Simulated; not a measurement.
# Simulated STM of V monolayer on Au(100), started antiferromagnetic, part 3 of 4

What would an STM show on V monolayer on Au(100), started antiferromagnetic at several biases?

Plane-wave DFT, PBE, built-in PAW (the session's first sound run).

So far, work function, upper face (eV): step 2 (relaxation) 4.44.

### 3. Images and spectra (continued)

Level of this step: plane-wave DFT, PBE, built-in PAW; Tersoff-Hamann images.

Table of spin polarisation of the vacuum states at 4 A by energy, zero at the Fermi level:

| energy (eV) | mean over the cell | over the first top atom | over the second top atom | over V (atom 9) | over Au (atom 7) |
| --- | --- | --- | --- | --- | --- |
| -1.90 | 1.9e-5 | 0.105 | -0.104 | 0.105 | 1.8e-5 |
| -1.70 | 2.0e-5 | 0.140 | -0.140 | 0.140 | 2.0e-5 |
| -1.50 | 1.8e-5 | 0.0211 | -0.0211 | 0.0211 | 1.8e-5 |
| -1.30 | 2.8e-5 | 0.0735 | -0.0734 | 0.0735 | 2.7e-5 |
| -1.10 | 1.6e-5 | 0.0586 | -0.0585 | 0.0586 | 1.6e-5 |
| -0.90 | 2.0e-5 | -0.207 | 0.207 | -0.207 | 1.9e-5 |
| -0.70 | 1.7e-5 | -0.393 | 0.393 | -0.393 | 1.6e-5 |
| -0.50 | 2.1e-5 | -0.0399 | 0.0399 | -0.0399 | 1.9e-5 |
| -0.30 | 5.5e-5 | 0.0128 | -0.0126 | 0.0128 | 5.1e-5 |
| -0.10 | 1.2e-5 | 0.264 | -0.264 | 0.264 | 1.2e-5 |
| -0.05 | 5.3e-6 | 0.383 | -0.383 | 0.383 | 5.2e-6 |
| 0.05 | -1.5e-5 | 0.274 | -0.274 | 0.274 | -1.5e-5 |
| 0.10 | -1.5e-5 | 0.279 | -0.279 | 0.279 | -1.6e-5 |
| 0.30 | -1.8e-5 | 0.185 | -0.185 | 0.185 | -1.9e-5 |
| 0.50 | -1.2e-5 | 0.358 | -0.358 | 0.358 | -1.4e-5 |
| 0.70 | -8.4e-6 | 0.738 | -0.738 | 0.738 | -8.6e-6 |
| 0.90 | -5.7e-6 | 0.819 | -0.819 | 0.819 | -8.2e-6 |
| 1.10 | -5.0e-6 | 0.787 | -0.787 | 0.787 | -7.5e-6 |
| 1.30 | -1.8e-6 | 0.234 | -0.234 | 0.234 | 5.0e-7 |
| 1.50 | 8.8e-7 | 0.397 | -0.397 | 0.397 | -3.5e-7 |
| 1.70 | -5.3e-7 | 0.223 | -0.223 | 0.223 | 2.3e-7 |
| 1.90 | 5.5e-5 | -0.561 | 0.561 | -0.561 | 5.4e-5 |

States from -0.5 to 0 eV. Planar mean of the window's density against height over the top atom:

| height over the top atom (Å) | planar mean of the window's density (e/Å³) |
| --- | --- |
| 1.50 | 0.0207 |
| 1.75 | 0.0134 |
| 2.00 | 0.00834 |
| 2.25 | 0.00510 |
| 2.50 | 0.00307 |
| 2.75 | 0.00183 |
| 3.00 | 0.00108 |
| 3.25 | 6.3e-4 |
| 3.50 | 3.7e-4 |
| 3.75 | 2.1e-4 |
| 4.00 | 1.2e-4 |
| 4.25 | 7.1e-5 |
| 4.50 | 4.1e-5 |
| 4.75 | 2.3e-5 |
| 5.00 | 1.3e-5 |
| 5.25 | 7.4e-6 |
| 5.50 | 4.2e-6 |
| 5.75 | 2.4e-6 |
| 6.00 | 1.3e-6 |
| 6.25 | 7.5e-7 |
| 6.50 | 4.2e-7 |
| 6.75 | 2.3e-7 |

Projected DOS per atom over height of the atomic layer and energy from the Fermi level. Layers: Au2 Au2 Au2 Au2 V2 from below.

Ten even steps from '_' (0.09 states/eV) to '@' (4.71 states/eV), each cell a mean:
```
__________
__________
________..
________--
________@@
________==
________..
________--
________..
________++
________##
________**
________..
....______
++++--____
++++--..__
**--++..__
++::++::__
++::--==__
++==++##__
====++++__
::==--++__
```
Columns: height of the atomic layer (Å) from 8.5 to 16.7 (not evenly spaced); rows upwards: energy from the Fermi level (eV) from -4.97 to 3.92.

Spin density in the ca plane at fractional y = 0.000, with atoms of Au and V within 0.2 Å of it.

Ten even steps from '0' (0.0 e/Å³) to '9' (2.1 e/Å³), each cell a mean:
```
00000000000000000000000376200000000000000000
00000000000000000000000011000000000000000000
00000000000000000000000000000000000000000000
00000000000000000000000000000000000000000000
00000000000000000000000000000000000000000000
00000000000000000000000000000000000000000000
00000000000000000000000000000000000000000000
00000000000000000000000000000000000000000000
00000000000000000000000000000000000000000000
00000000000000000000000133100000000000000000
00000000000000000000001499410000000000000000
```
Columns run along c (16.0 Å, from fractional 0.31 to 0.95 of the cell), rows up along a (4.1 Å). Atoms in or near the plane, at fractional coordinates: Au at (0.34, 0.00), Au at (0.42, 0.50), Au at (0.50, 0.00), Au at (0.59, 0.50), V at (0.67, 0.00).

Band density in the ca plane at fractional y = 0.000, with atoms of Au and V within 0.2 Å of it.

Ten steps, logarithmic in the rise over the least value, from '0' (0.00 Å⁻³) to '9' (0.35 Å⁻³), each cell a mean:
```
11210000000122211000135898753210000000000000
11100000000011110000123465543210000000000000
00000000000000000011111223322110000000000000
00000011100000000122211111221100000000000000
00000112110000000133321011111100000000000000
00000112211000000233321011111100000000000000
00000111110000000122321111221100000000000000
00000000000000000011111122222110000000000000
11100000000000000000012344332110000000000000
11110000000011111000124677653210000000000000
12320000000123321000136999864210000000000000
```
Columns run along c (16.0 Å, from fractional 0.31 to 0.95 of the cell), rows up along a (4.1 Å). Atoms in or near the plane, at fractional coordinates: Au at (0.34, 0.00), Au at (0.42, 0.50), Au at (0.50, 0.00), Au at (0.59, 0.50), V at (0.67, 0.00).

Band density in the ca plane at fractional y = 0.000, with atoms of Au and V within 0.2 Å of it.

Ten steps, logarithmic in the rise over the least value, from '0' (0.0 Å⁻³) to '9' (1.6 Å⁻³), each cell a mean:
```
11210000000122210000125798753110000000000000
11100000000011110000113465432100000000000000
00000000000000000011111233322100000000000000
00000011110000000112210112221100000000000000
00000122210000001233321011221100000000000000
00000123211000001233431011221100000000000000
00000112210000000122220012221100000000000000
00000001100000000111111122222100000000000000
11100000000011100000012344332100000000000000
11110000000112210000124677643110000000000000
12210000000123210000136899853110000000000000
```
Columns run along c (16.0 Å, from fractional 0.31 to 0.95 of the cell), rows up along a (4.1 Å). Atoms in or near the plane, at fractional coordinates: Au at (0.34, 0.00), Au at (0.42, 0.50), Au at (0.50, 0.00), Au at (0.59, 0.50), V at (0.67, 0.00).

By hand: a state at energy E under a flat barrier decays with κ = 0.512 √(barrier in eV) Å⁻¹. For the window at +0.1 V the mean barrier is 4.51 − (+0.05) = 4.46 eV, so κ = 1.08 Å⁻¹ for states at the zone centre; the fit gives 1.05 Å⁻¹. It is smaller, as where the barrier has not reached its full height so near the surface.

Over the biases and setpoints the corrugation runs from 0.0084 to 0.055 Å.

### 4. The same run with other settings

A run with a changed input: it repeats the earlier run that gave the images with kpoints.mp_grid.grid from [14, 14, 1] to [4, 4, 1]; its output block differs too.

Contents of input.yaml:

```yaml
crystal:
  lattice:
    - [4.08, 0.0, 0.0]
    - [0.0, 4.08, 0.0]
    - [0.0, 0.0, 25.16]
  atoms:
    - { symbol: Au, position: [0.0, 0.0, 0.3378378378] }
    - { symbol: Au, position: [0.5, 0.5, 0.3378378378] }
    - { symbol: Au, position: [0.0, 0.5, 0.4189189189] }
    - { symbol: Au, position: [0.5, 0.0, 0.4189189189] }
    - { symbol: Au, position: [0.0, 0.0, 0.5039775707] }
    - { symbol: Au, position: [0.5, 0.5, 0.5039775637] }
    - { symbol: Au, position: [0.0, 0.5, 0.5913351108] }
    - { symbol: Au, position: [0.5, 0.0, 0.5913351108] }
    - { symbol: V, position: [0.0, 0.0, 0.665451687], spin: 3.0 }
    - { symbol: V, position: [0.5, 0.5, 0.665451644], spin: -3.0 }
magnetization:
  spin_polarized: true
kpoints:
  mp_grid: { grid: [4, 4, 1] }
hamiltonian:
  xc: pbe
scf:
  occupations: { method: fermi_dirac, width: 0.05 }
  convergence: { dr2_threshold: 1.0e-09 }
  n_extra_bands: 22
efield:
  axis: 3
  dipole_correction: true
  ramp_position: 0.97
  ramp_width: 0.06
output:
  band_densities: [{ e_range: [-0.5, 0] }, { e_range: [0, 0.5] }]
  write_potential: true
  write_density: true
  volumetric_format: npy
```

The run is started by

```sh
dft run input.yaml --threads 4 --pin off --max-ram 6144MiB --backend cpu --events-out ev --progress --plain --runs-dir out
```

Numbers of over 12 decimals in the logs are rounded to 6 here.

Log:

```text
[...]
Crystal: 10 atoms, lattice volume = 418.823 Å³
Basis set: ecut = 420 eV, 8173 PW (Γ)
Bands: 111, of which v1, the nominal top of the filled ones, is band 89 counted from 1 (88 counted from 0)
Symmetry: 8 space group operations
k-points: 6 of 16
[...]
Starting moments: Σ|m| = 6 μB on 2 of 10 sites
[...]
SCF iter   1: F=—  HF=-111018.633940 eV  |F-HF|=—  |Δ(HF+E_count)|=         —  Δρ=3.07e-2 (↑3.07e-2 ↓3.07e-2)  dr2=5.51e1  dr2_m=6.99e-1  M=0.001 μB ∫|m|=4.767 μB  β_m=0.30  ethr=3.10e-3  p=-0.000 e·Å  D=-1.74e-6 V/Å  ΔV_dip=0.00 eV  dr2_dipole=1.33e1  V_vac-E_F(+/−)=4.84/4.84 eV  ⟨swp⟩=6.8  Hψ=5264  notcnv=0  defer=48
[...]
SCF iter  18: F=-111015.422265 eV  HF=-111015.422265 eV  |F-HF|=2.04e-10  |Δ(HF+E_count)|=  1.60e-10  Δρ=7.11e-8 (↑7.11e-8 ↓6.58e-8)  dr2=6.55e-11  dr2_m=8.01e-12  M=0.000 μB ∫|m|=4.817 μB  ethr=1.00e-12  p=0.062 e·Å  D=2.68e-2 V/Å  ΔV_dip=-0.67 eV  dr2_dipole=1.53e-13  V_vac-E_F(+/−)=4.47/5.14 eV  ⟨swp⟩=12.0  Hψ=4937  notcnv=0
SCF 1 converged in 18 iterations: F = -111015.422265 eV  dr2 = 6.55e-11
[...]
SCF iter   1: F=—  HF=-111015.422265 eV  |F-HF|=—  |Δ(HF+E_count)|=         —  Δρ=7.10e-8 (↑7.10e-8 ↓6.72e-8)  dr2=6.78e-11  dr2_m=8.13e-12  M=0.000 μB ∫|m|=4.817 μB  ethr=1.00e-12  p=0.062 e·Å  D=2.68e-2 V/Å  ΔV_dip=-0.67 eV  dr2_dipole=1.94e-13  V_vac-E_F(+/−)=4.47/5.14 eV  ⟨swp⟩=1.2  Hψ=5073  notcnv=0
efield: sawtooth ramp at fractional position 0.9700 (kept from the solve that this one continues, or follows in the run), width 0.0600; the density the first Hamiltonian is built on has a dipole p = 0.062 e·Å; the dipole correction subtracts the counter field D = 2.68e-2 V/Å, which shifts the + side's vacuum level by -0.67 eV against the − side's; the planar-averaged density in the ramp window peaks in size at 1.3e-5 e/Å³
[...]
SCF iter   2: F=—  HF=-111015.664212 eV  |F-HF|=—  |Δ(HF+E_count)|=   2.42e-1  Δρ=1.59e-2 (↑1.59e-2 ↓9.94e-3)  dr2=6.08e0  dr2_m=4.84e-1  M=0.115 μB ∫|m|=3.935 μB  ethr=5.62e-7  p=-0.065 e·Å  D=-2.83e-2 V/Å  ΔV_dip=0.71 eV  dr2_dipole=3.81e0  V_vac-E_F(+/−)=5.42/4.71 eV  ⟨swp⟩=1.0  Hψ=7222  notcnv=0
[...]
SCF iter   4: F=—  HF=-111015.422593 eV  |F-HF|=—  |Δ(HF+E_count)|=   1.18e-2  Δρ=1.36e-4 (↑1.36e-4 ↓1.36e-4)  dr2=3.94e-3  dr2_m=4.47e-6  M=-0.000 μB ∫|m|=4.811 μB  ethr=5.62e-7  p=0.062 e·Å  D=2.67e-2 V/Å  ΔV_dip=-0.67 eV  dr2_dipole=1.57e-5  V_vac-E_F(+/−)=4.45/5.12 eV  ⟨swp⟩=1.0  Hψ=3958  notcnv=0
an SCF towards the filling of the open d shells in which the orbitals that avoid the neighbouring atoms hold both spins ahead of the others, with the run's symmetry operations kept, reached no lower state that the run goes on to. This is no proof of a minimum
[...]
SCF converged after 18 iterations
Magnetization: 0.0000 μB (89.0000 up, 89.0000 down)
Absolute magnetization: 4.8302 μB (∫|ρ↑−ρ↓|, with the PAW one-centre terms)
[...]
Per-site moments (μB) at R_I (Å): [(-0.011704, 1.190061), (0.011704, 1.190061), (-5.996277164386274e-9, 1.190061), (-5.996277315087482e-9, 1.190061), (-0.024631, 1.190061), (0.024631, 1.190061), (-9.74513627900082e-8, 1.140096), (-9.745136318778786e-8, 1.140096), (2.085219, 1.140096), (-2.085218, 1.140096)]
Free energy (F): -111015.422265 eV
[...]
Internal energy: -111015.368666 eV  (E = F + TS)
E sigma→0 (E₀):  -111015.395466 eV
Entropy (-TS):   -0.053598 eV (-5.360 meV/atom)
Fermi energy:    4.942150 eV
Dipole field:    D = 0.026762 V/Å  (p = 0.061942 e·Å, saw-weighted, corrected)
Work function:   Φ+ = 4.4710 eV   Φ− = 5.1443 eV
[...]
--- Band table (eV; the first three rows and the last of 12) ---
  k-point 0 ↑: bands = [... 85 lower, 4.0077, 4.7577, 4.7881, 4.7881, 4.8735, 6.1834, 6.7105, 6.7105, ... 18 higher]
  k-point 1 ↑: bands = [... 85 lower, 4.1396, 4.2205, 4.7302, 4.9061, 5.1071, 5.3044, 6.0382, 6.7936, ... 18 higher]
  k-point 2 ↑: bands = [... 85 lower, 4.0694, 4.3984, 4.5451, 4.7926, 5.0793, 5.2215, 5.6350, 5.9541, ... 18 higher]
  k-point 5 ↓: bands = [... 85 lower, 4.5543, 4.5543, 4.6727, 4.9150, 4.9375, 5.1788, 5.1788, 5.2437, ... 18 higher]
--- Band densities, each state counted as filled ---
  window                                       electrons  max residual (eV)  cut levels
  e_range: [-0.5, 0]                 2.562500 + 2.562500             2.8e-6           0
  e_range: [0, 0.5]                  1.500000 + 1.500000             7.5e-6           0
```

Wall time 2 min (4 threads of Arm Neoverse V1, shared host); peak memory 1.8 GiB.

| quantity | this run | earlier run | difference |
| --- | --- | --- | --- |
| work function, upper face (eV) | 4.471 | 4.507 | -0.036 |
| work function, lower face (eV) | 5.144 | 5.044 | 0.10 |
| dipole along the normal (e·Å) | 0.06194 | 0.04943 | 0.013 |
| decay constant at -0.5 V (Å⁻¹) | 1.072 | 1.101 | -0.030 |
| corrugation at -0.5 V, setpoint from 3.5 Å (Å) | 0.006171 | 0.008382 | -0.0022 |
| corrugation at -0.5 V, setpoint from 3.5 Å, polarised tip (Å) | 0.08156 | 0.09507 | -0.014 |
| decay constant at +0.5 V (Å⁻¹) | 1.088 | 1.050 | 0.038 |
| corrugation at +0.5 V, setpoint from 3.5 Å (Å) | 0.001914 | 0.01863 | -0.017 |

What moves beyond 0.01 in its unit (for the dipole 0.5 % and 5e-5 e·Å, for corrugations under 0.1 Å a tenth of their size): dipole along the normal (+0.0125 e·Å), work function, lower face (+0.1 eV), corrugation at +0.5 V, setpoint from 3.5 Å (-0.0167 Å), decay constant at +0.5 V (+0.0376 Å⁻¹) and work function, upper face (-0.0358 eV), among others.

The change shows in the results, which are not taken further.

(Part 3 of 4 ends here.)

[Logs are printed without paths, hosts, clocks, repeated set-up lines and the standing remarks that a program may print on its own settings, such as how far it seeks lower states.]

[Hosts, paths, dates, database ids (printed as entryN), source tags and the programs' standing remarks are cut or masked in the printed files.]
